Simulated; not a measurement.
Records of electronic-structure calculations.

## Ba3V: relaxing a made-up structure

Symmetry: P-6m2, No. 187, hexagonal system. Conventional cell: a = 4.149 Å, b = 4.149 Å, c = 12.006 Å, α = 90.00°, β = 90.00°, γ = 120.00°. Nearest to Ba lie 3 V at 3.37 Å and 9 Ba at 4.15 to 4.35 Å. Ba has 12 Ba at 4.15 to 4.35 Å nearest. Nearest to V lie 6 Ba at 3.37 Å. Farther neighbours are not listed.

```xyz
4
Lattice="4.1491 0.0000 0.0000 -2.0745 3.5932 0.0000 0.0000 0.0000 12.0063" Properties=species:S:1:pos:R:3 pbc="T T T"
Ba    2.0745    1.1977    3.6271
Ba    2.0745    1.1977    8.3792
Ba    0.0000    0.0000    0.0000
V     0.0000    0.0000    6.0032
```

```yaml
method: DFT, PBEsol, plane-wave PAW, files of the set soft_1, scalar-relativistic, ferromagnetic start, cell and ions relaxed at zero pressure; PAW set soft_1 (and 1 further level or step)
program: unnamed code
settings_of_one_run: cutoff 420 eV, 8×8×2 k-mesh, Fermi-Dirac occupations, smearing width 0.05 eV, collinear spin, PAW set soft 1, starting moments 0 0 0 2 μB
cost: 2 runs, 66 s in all on 4 threads of Arm Neoverse V2, shared host (the runs of this entry)
notes: The run is spin-polarised, with a total moment of 3.46 μB a cell (absolute 4.47). Bands cross the Fermi level, so it is a metal or semimetal at this level. Spin-orbit coupling is left out, which can matter for elements this heavy.
space_group_relaxed: P-6m2
conventional_cell: a = 4.149, b = 4.149, c = 12.006 Å; α = 90.0°, β = 90.0°, γ = 120.0°
volume_per_atom: 44.75 Å³ (guess 43.03)
total_moment: 3.46 μB in the cell of 4 atoms
```

Ba3V relaxes to P-6m2 with a = 4.149, b = 4.149 and c = 12.006 Å. The guessed volume was 4 % too small.

[Logs are printed without paths, hosts, clocks, repeated set-up lines and the standing remarks that a program may print on its own settings, such as how far it seeks lower states.]

[Hosts, paths, dates, database ids (printed as entryN), source tags and the programs' standing remarks are cut or masked in the printed files.]
